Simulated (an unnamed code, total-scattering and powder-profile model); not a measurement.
**Cell from a noisy scan: SnH**

Simulated profile: kinematic lines, pseudo-Voigt shape with a Gaussian part from the instrument and a Lorentzian part 0.9λ/(D cos θ) + 4ε tan θ from the sample; no absorption or asymmetry.

Set-up: Cu Kα1 X-rays, λ = 1.5406 Å; 5° to 90° in steps of 0.013°; instrument width H² = U tan²θ + V tan θ + W with U = 0.00468, V = -0.00254, W = 0.00403 deg²; strongest peak 30000 counts, Poisson noise, background 0.5 % of it at low angle. The phase is pure SnH. The structure is made up (other elements in a known structure type) and was relaxed with DFT (PBE) in that symmetry; it need not be stable. Peaks picked from the smoothed scan:

```csv
2θ (°),height,FWHM (°)
29.866,26.0,0.075
30.179,100.0,0.080
37.315,24.3,0.088
48.509,19.8,0.097
53.212,14.1,0.101
53.796,6.8,0.099
62.045,2.0,0.105
62.755,8.0,0.061
62.929,14.6,0.115
74.684,3.4,0.127
79.084,5.5,0.136
79.562,1.4,0.117
86.119,2.1,0.137
86.590,2.0,0.133
87.226,2.3,0.314
```

Picked widths are read at half the prominence, so those of peaks with close neighbours or at the end of the range are artefacts.

**Task.** Index the well-separated peaks and refine the cell.

On tetragonal axes (1/d² = (h² + k²)/a² + l²/c²) the peaks free of neighbours at other d are 29.866° = 002, 30.179° = 101, 37.315° = 110, 48.509° = 112, 53.212° = 103, 53.796° = 200, 62.045° = 004, 74.684° = 114, 79.084° = 213, 79.562° = 220, 86.119° = 105, 86.590° = 204. Least squares on the picked positions gives a = 3.4051 Å, c = 5.9788 Å, r.m.s. 0.0025° in 2θ. The other picked peaks are weak, overlap or lie at the end of the range, and are left out of the fit.

The simulation used a = 3.4052 Å, c = 5.9786 Å in P4_2/mmc, with microstrain 0.0005; 16 lines above 0.2 % of the strongest lie in the range and 15 maxima were picked. The fitted edges miss the true ones by up to 0.0001 Å.

In the true structure no condition holds for general hkl: the lattice is primitive. Further conditions: hhl: l=2n (conditions on zones mark glide planes, those on rows screw axes). Absences alone leave P4_2mc, P-42c and P4_2/mmc; intensities must choose among them. The listed lines don't settle it: they also obey conditions that the true group lacks (for one, hkl: h+k+l=2n), since the lines that break them are weak, overlapped or out of range. Groups such as I4, I-4, I4/m, I422, I4mm, I-4m2, I-42m and I4/mmm, each with conditions of its own, can't be excluded from this list.

Cost of the run (unnamed code, cell relaxation, PBE, SnH, 4 atoms, k-mesh 8×8×5, cutoff 420 eV): 4.5 s of wall time on 4 threads of Intel Xeon 6975P-C (Granite Rapids), shared host.

[Logs are printed without paths, hosts, clocks, repeated set-up lines and the standing remarks that a program may print on its own settings, such as how far it seeks lower states.]

[A formula made up here can match a known compound.]
